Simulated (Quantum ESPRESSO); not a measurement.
# Sr (Strontium): from the cell to the phonon bands

How does Sr (Strontium) vibrate, and is this structure a minimum?

Calculated with Quantum ESPRESSO 7.5; DFT PBE, scalar-relativistic, plane waves, PseudoDojo norm-conserving pseudopotentials.

**1. Set-up**

The structure is cubic, space group Fm-3m (No. 225). The conventional cell has a = 6.085 Å, b = 6.085 Å, c = 6.085 Å, α = 90.00°, β = 90.00°, γ = 90.00°. Sr has 12 Sr at 4.30 Å nearest.

**2. A probe with smearing**

A cheap run with smearing and empty bands tells whether the crystal has a gap, which decides between fixed occupations and smearing later on.

Contents of probe.in:

```
 &control
    calculation='scf',
    prefix='x',
    outdir='./tmp',
    pseudo_dir='./pseudo',
    tprnfor=.true.,
    tstress=.true.,
    verbosity='high',
 /
 &system
    ibrav=0,
    nat=1,
    ntyp=1,
    ecutwfc=75.0,
    occupations='smearing',
    smearing='gaussian',
    degauss=0.01,
 /
 &electrons
    conv_thr=1.0d-07,
    mixing_beta=0.7,
    electron_maxstep=100,
 /
ATOMIC_SPECIES
 Sr     87.6200  Sr.upf
CELL_PARAMETERS angstrom
    -3.042350000    0.000000000    3.042350000
     0.000000000    3.042350000    3.042350000
    -3.042350000    3.042350000    0.000000000
ATOMIC_POSITIONS crystal
 Sr     0.000000000   0.000000000   0.000000000
K_POINTS automatic
 6 6 6 0 0 0
```

Command:

```
> OMP_NUM_THREADS=1 mpirun -n 4 pw.x -nk 4 -in probe.in > probe.out
```

What it wrote:

```text
[banners, grids, parts of the stress and lines that vanish by symmetry left out]
Program PWSCF v.7.5
     Message from routine setup:
     using ibrav=0 with symmetry is DISCOURAGED, use correct ibrav instead
[...]
kinetic-energy cutoff     =      75.0000  Ry
     charge density cutoff     =     300.0000  Ry
     scf convergence threshold =      1.0E-07
[...]
Exchange-correlation= PBE
                           (   1   4   3   4   0   0   0)
[...]
48 Sym. Ops., with inversion, found
[...]
(     0          1          0      )
                  (     0          0          1      )
[...]
(  0.0000000  1.0000000  0.0000000 )
                  ( -0.0000000 -0.0000000  1.0000000 )
[...]
(     1          0         -1      )
                  (     0          0         -1      )
[...]
(  1.0000000 -0.0000000  0.0000000 )
                  ( -0.0000000 -1.0000000 -0.0000000 )
[...]
(     0          1         -1      )
                  (     0          1          0      )
[...]
( -1.0000000  0.0000000  0.0000000 )
                  (  0.0000000  1.0000000 -0.0000000 )
[...]
number of k points=    16  Gaussian smearing, width (Ry)=  0.0100
[...]
End of self-consistent calculation
[...]
the Fermi energy is     4.9615 ev
!    total energy              =     -68.46613281 Ry
[...]
convergence has been achieved in   4 iterations
[...]
atom    1 type  1   force =     0.00000000    0.00000000    0.00000000
[...]
Total force =     0.000000     Total SCF correction =     0.000000
[...]
total   stress  (Ry/bohr**3)                   (kbar)     P=       -2.85
[...]
XML data file, charge density, pseudopotentials, collected wavefunctions

   JOB DONE.
```

It took 3 s on 4 MPI ranks of Arm Neoverse V1, shared host.

Numbers from this step:

| Item | Value |
| --- | --- |
| volume per atom | 56.32 Å³ |
| pressure | -0.2850 GPa |
| gap on the k-mesh | 0.03710 eV |

A gap of 0.037 eV on this mesh is too small to trust, so smearing is kept; the start stands at -0.29 GPa.

**3. Relaxing the cell and atoms**

The relaxation runs at a cutoff a fifth above that of the response, since stress converges more slowly with the basis than frequencies do. Forces and stress are brought to rest with tight thresholds.

Contents of relax.in:

```
 &control
    calculation='vc-relax',
    prefix='x',
    outdir='./tmp',
    pseudo_dir='./pseudo',
    tprnfor=.true.,
    tstress=.true.,
    forc_conv_thr=2.0d-05,
    etot_conv_thr=1.0d-07,
    nstep=40,
 /
 &system
    ibrav=0,
    nat=1,
    ntyp=1,
    ecutwfc=90,
    occupations='smearing',
    smearing='gaussian',
    degauss=0.002,
 /
 &electrons
    conv_thr=1.0d-11,
    mixing_beta=0.7,
    electron_maxstep=100,
 /
 &ions
 /
 &cell
    press_conv_thr=0.2,
 /
ATOMIC_SPECIES
 Sr     87.6200  Sr.upf
CELL_PARAMETERS angstrom
    -3.042350000    0.000000000    3.042350000
     0.000000000    3.042350000    3.042350000
    -3.042350000    3.042350000    0.000000000
ATOMIC_POSITIONS crystal
 Sr     0.000000000   0.000000000   0.000000000
K_POINTS automatic
 12 12 12 0 0 0
```

Command:

```
> OMP_NUM_THREADS=1 mpirun -n 4 pw.x -nk 4 -in relax.in > relax.out
```

What it wrote:

```text
[banners, grids, parts of the stress and lines that vanish by symmetry left out]
[banner, memory and clock lines left out]
Program PWSCF v.7.5

[...]
kinetic-energy cutoff     =      90.0000  Ry
     charge density cutoff     =     360.0000  Ry
     scf convergence threshold =      1.0E-11
[...]
energy convergence thresh.=      1.0E-07
     force convergence thresh. =      2.0E-05
     press convergence thresh. =      2.0E-01
     Exchange-correlation= PBE
                           (   1   4   3   4   0   0   0)
[...]
48 Sym. Ops., with inversion, found
[...]
number of k points=    72  Gaussian smearing, width (Ry)=  0.0020
[...]
End of self-consistent calculation
[...]
the Fermi energy is     4.9638 ev
!    total energy              =     -68.46698573 Ry
[...]
convergence has been achieved in   7 iterations
[...]
atom    1 type  1   force =     0.00000000    0.00000000    0.00000000
     Total force =     0.000000     Total SCF correction =     0.000000
[...]
total   stress  (Ry/bohr**3)                   (kbar)     P=       -3.83
[...]
number of bfgs steps    =   0
[...]
CELL_PARAMETERS (angstrom)
[...]
ATOMIC_POSITIONS (crystal)
Sr               0.0000000000        0.0000000000        0.0000000000
[...]
New effective cutoffs (rho, wfc):  359.98   90.12
[...]
End of self-consistent calculation
[...]
the Fermi energy is     4.9775 ev
!    total energy              =     -68.46700456 Ry
[...]
convergence has been achieved in   4 iterations
[...]
atom    1 type  1   force =     0.00000000    0.00000000    0.00000000
     Total force =     0.000000     Total SCF correction =     0.000000
[...]
total   stress  (Ry/bohr**3)                   (kbar)     P=       -3.63
[...]
number of bfgs steps    =   1
[...]
WARNING: bfgs curvature condition failed, Theta= 0.845
[...]
CELL_PARAMETERS (angstrom)
[...]
ATOMIC_POSITIONS (crystal)
Sr               0.0000000000        0.0000000000        0.0000000000
[...]
New effective cutoffs (rho, wfc):  360.68   90.29
[...]
End of self-consistent calculation
[...]
the Fermi energy is     4.9981 ev
!    total energy              =     -68.46703087 Ry
[...]
convergence has been achieved in   5 iterations
[...]
atom    1 type  1   force =     0.00000000    0.00000000    0.00000000
     Total force =     0.000000     Total SCF correction =     0.000000
[...]
total   stress  (Ry/bohr**3)                   (kbar)     P=       -3.33
[...]
number of bfgs steps    =   2
[...]
CELL_PARAMETERS (angstrom)
[...]
ATOMIC_POSITIONS (crystal)
Sr               0.0000000000        0.0000000000        0.0000000000
[...]
New effective cutoffs (rho, wfc):  361.74   90.56
[...]
End of self-consistent calculation
[...]
the Fermi energy is     5.0292 ev
!    total energy              =     -68.46706592 Ry
[...]
convergence has been achieved in   6 iterations
[...]
atom    1 type  1   force =     0.00000000    0.00000000    0.00000000
     Total force =     0.000000     Total SCF correction =     0.000000
[...]
convergence has been achieved in   6 iterations
[...]
atom    1 type  1   force =     0.00000000    0.00000000    0.00000000
     Total force =     0.000000     Total SCF correction =     0.000000
[...]
total   stress  (Ry/bohr**3)                   (kbar)     P=       -2.14
[...]
number of bfgs steps    =   4
[...]
CELL_PARAMETERS (angstrom)
[...]
ATOMIC_POSITIONS (crystal)
Sr               0.0000000000        0.0000000000        0.0000000000
[...]
New effective cutoffs (rho, wfc):  365.77   91.57
[...]
the Fermi energy is     5.1476 ev
!    total energy              =     -68.46714805 Ry
[...]
convergence has been achieved in   6 iterations
[...]
atom    1 type  1   force =     0.00000000    0.00000000    0.00000000
     Total force =     0.000000     Total SCF correction =     0.000000
[...]
total   stress  (Ry/bohr**3)                   (kbar)     P=       -1.00
[...]
number of bfgs steps    =   5
[...]
CELL_PARAMETERS (angstrom)
[...]
ATOMIC_POSITIONS (crystal)
Sr               0.0000000000        0.0000000000        0.0000000000
[...]
New effective cutoffs (rho, wfc):  367.88   92.10
[...]
the Fermi energy is     5.2102 ev
!    total energy              =     -68.46715855 Ry
[...]
convergence has been achieved in   6 iterations
[...]
atom    1 type  1   force =     0.00000000    0.00000000    0.00000000
     Total force =     0.000000     Total SCF correction =     0.000000
[...]
total   stress  (Ry/bohr**3)                   (kbar)     P=        0.04
[...]
number of bfgs steps    =   6
[...]
CELL_PARAMETERS (angstrom)
[...]
ATOMIC_POSITIONS (crystal)
Sr               0.0000000000        0.0000000000        0.0000000000
[...]
New effective cutoffs (rho, wfc):  367.80   92.07
[...]
End of self-consistent calculation
[...]
the Fermi energy is     5.2078 ev
!    total energy              =     -68.46715857 Ry
[...]
convergence has been achieved in   4 iterations
[...]
atom    1 type  1   force =     0.00000000    0.00000000    0.00000000
     Total force =     0.000000     Total SCF correction =     0.000000
[...]
total   stress  (Ry/bohr**3)                   (kbar)     P=       -0.00
[...]
bfgs converged in   8 scf cycles and   7 bfgs steps
[...]
End of BFGS Geometry Optimization
     Final enthalpy           =     -68.4671585699 Ry
     File ./tmp/x.bfgs deleted, as requested
[...]
CELL_PARAMETERS (angstrom)
[...]
ATOMIC_POSITIONS (crystal)
Sr               0.0000000000        0.0000000000        0.0000000000
[...]
Final scf calculation at the relaxed structure.
[...]
kinetic-energy cutoff     =      90.0000  Ry
     charge density cutoff     =     360.0000  Ry
     scf convergence threshold =      1.0E-13
[...]
press convergence thresh. =      2.0E-01
     Exchange-correlation= PBE
                           (   1   4   3   4   0   0   0)
[...]
48 Sym. Ops., with inversion, found
[...]
number of k points=    72  Gaussian smearing, width (Ry)=  0.0020
[...]
c_bands:  1 eigenvalues not converged
     c_bands:  1 eigenvalues not converged
     c_bands:  2 eigenvalues not converged
     c_bands:  1 eigenvalues not converged
[...]
c_bands:  2 eigenvalues not converged
     c_bands:  4 eigenvalues not converged
[...]
End of self-consistent calculation
[...]
the Fermi energy is     5.2078 ev
!    total energy              =     -68.46715805 Ry
[...]
convergence has been achieved in   8 iterations
[...]
atom    1 type  1   force =     0.00000000    0.00000000    0.00000000
     Total force =     0.000000     Total SCF correction =     0.000000
[...]
total   stress  (Ry/bohr**3)                   (kbar)     P=       -0.00
[...]
XML data file, charge density, pseudopotentials, collected wavefunctions
```

It took 1.8 min on 4 MPI ranks; 7 min of CPU time.

Step by step:

```csv
step,energy less that of the first step (eV),largest force (eV/Å),pressure (GPa),volume (Å³)
1,0.0000,0.0000,-0.38,56.32
2,-0.0003,0.0000,-0.36,56.21
3,-0.0006,0.0000,-0.33,56.04
4,-0.0011,0.0000,-0.29,55.80
5,-0.0017,0.0000,-0.21,55.43
6,-0.0022,0.0000,-0.10,54.88
7,-0.0024,0.0000,0.00,54.41
8,-0.0024,0.0000,0.00,54.43
9,-0.0023,0.0000,0.00,54.43
```

```csv
"conventional cell, symmetrised",before,after,change
a (Å),6.085,6.016,-1.1 %
b (Å),6.085,6.016,-1.1 %
c (Å),6.085,6.016,-1.1 %
volume (Å³/atom),56.32,54.43,-3.4 %
```

Final coordinates:

```xyz
1
Lattice="-3.0079 0.0000 3.0079 0.0000 3.0079 3.0079 -3.0079 3.0079 0.0000" Properties=species:S:1:pos:R:3 pbc="T T T"
Sr    0.0000    0.0000    0.0000
```

The last row of the table of steps is pw.x's closing run on a basis chosen anew for the final cell, so its energy can jump.

This step gave:

| Property | Result |
| --- | --- |
| volume per atom | 54.43 Å³ |
| pressure | 0 GPa |
| gap on the k-mesh | 0 eV |

The volume changes by -3.4 % from the cell with which this run began.

**4. Self-consistent run for the response**

The response is built on this ground state, so it is converged far tighter than an energy would need. Smearing stays on, as the first look found no gap above 0.3 eV.

Contents of scf.in:

```
 &control
    calculation='scf',
    prefix='x',
    outdir='./tmp',
    pseudo_dir='./pseudo',
    tprnfor=.true.,
    tstress=.true.,
 /
 &system
    ibrav=0,
    nat=1,
    ntyp=1,
    ecutwfc=75.0,
    occupations='smearing',
    smearing='gaussian',
    degauss=0.002,
 /
 &electrons
    conv_thr=1.0d-12,
    mixing_beta=0.7,
    electron_maxstep=100,
 /
ATOMIC_SPECIES
 Sr     87.6200  Sr.upf
CELL_PARAMETERS angstrom
    -3.007871929    0.000000000    3.007871929
     0.000000000    3.007871929    3.007871929
    -3.007871929    3.007871929    0.000000000
ATOMIC_POSITIONS crystal
 Sr     0.000000000   0.000000000   0.000000000
K_POINTS automatic
 12 12 12 0 0 0
```

Command:

```
> OMP_NUM_THREADS=1 mpirun -n 4 pw.x -nk 4 -in scf.in > scf.out
```

What it wrote:

```text
[banners, grids, parts of the stress and lines that vanish by symmetry left out]
[banner, memory and clock lines left out]
Program PWSCF v.7.5

[...]
kinetic-energy cutoff     =      75.0000  Ry
     charge density cutoff     =     300.0000  Ry
     scf convergence threshold =      1.0E-12
[...]
Exchange-correlation= PBE
                           (   1   4   3   4   0   0   0)
[...]
48 Sym. Ops., with inversion, found
[...]
number of k points=    72  Gaussian smearing, width (Ry)=  0.0020
[...]
End of self-consistent calculation
[...]
the Fermi energy is     5.2079 ev
!    total energy              =     -68.46714288 Ry
[...]
convergence has been achieved in   8 iterations
[...]
atom    1 type  1   force =     0.00000000    0.00000000    0.00000000
     Total force =     0.000000     Total SCF correction =     0.000000
[...]
total   stress  (Ry/bohr**3)                   (kbar)     P=       -0.01
[...]
XML data file, charge density, pseudopotentials, collected wavefunctions
```

Run time: 13 s. Hardware: 4 MPI ranks.

This step gave:

```
pressure : -0.001 GPa
```

The cell stands at -0.001 GPa, close enough for phonons.

(Continued in part 2 of 3.)

[Host names and launcher messages were left out of these logs when they were recorded.]

[Logs are printed without paths, hosts, clocks, repeated set-up lines and the standing remarks that a program may print on its own settings, such as how far it seeks lower states.]

[Hosts, paths, dates, database ids (printed as entryN), source tags and the programs' standing remarks are cut or masked in the printed files.]
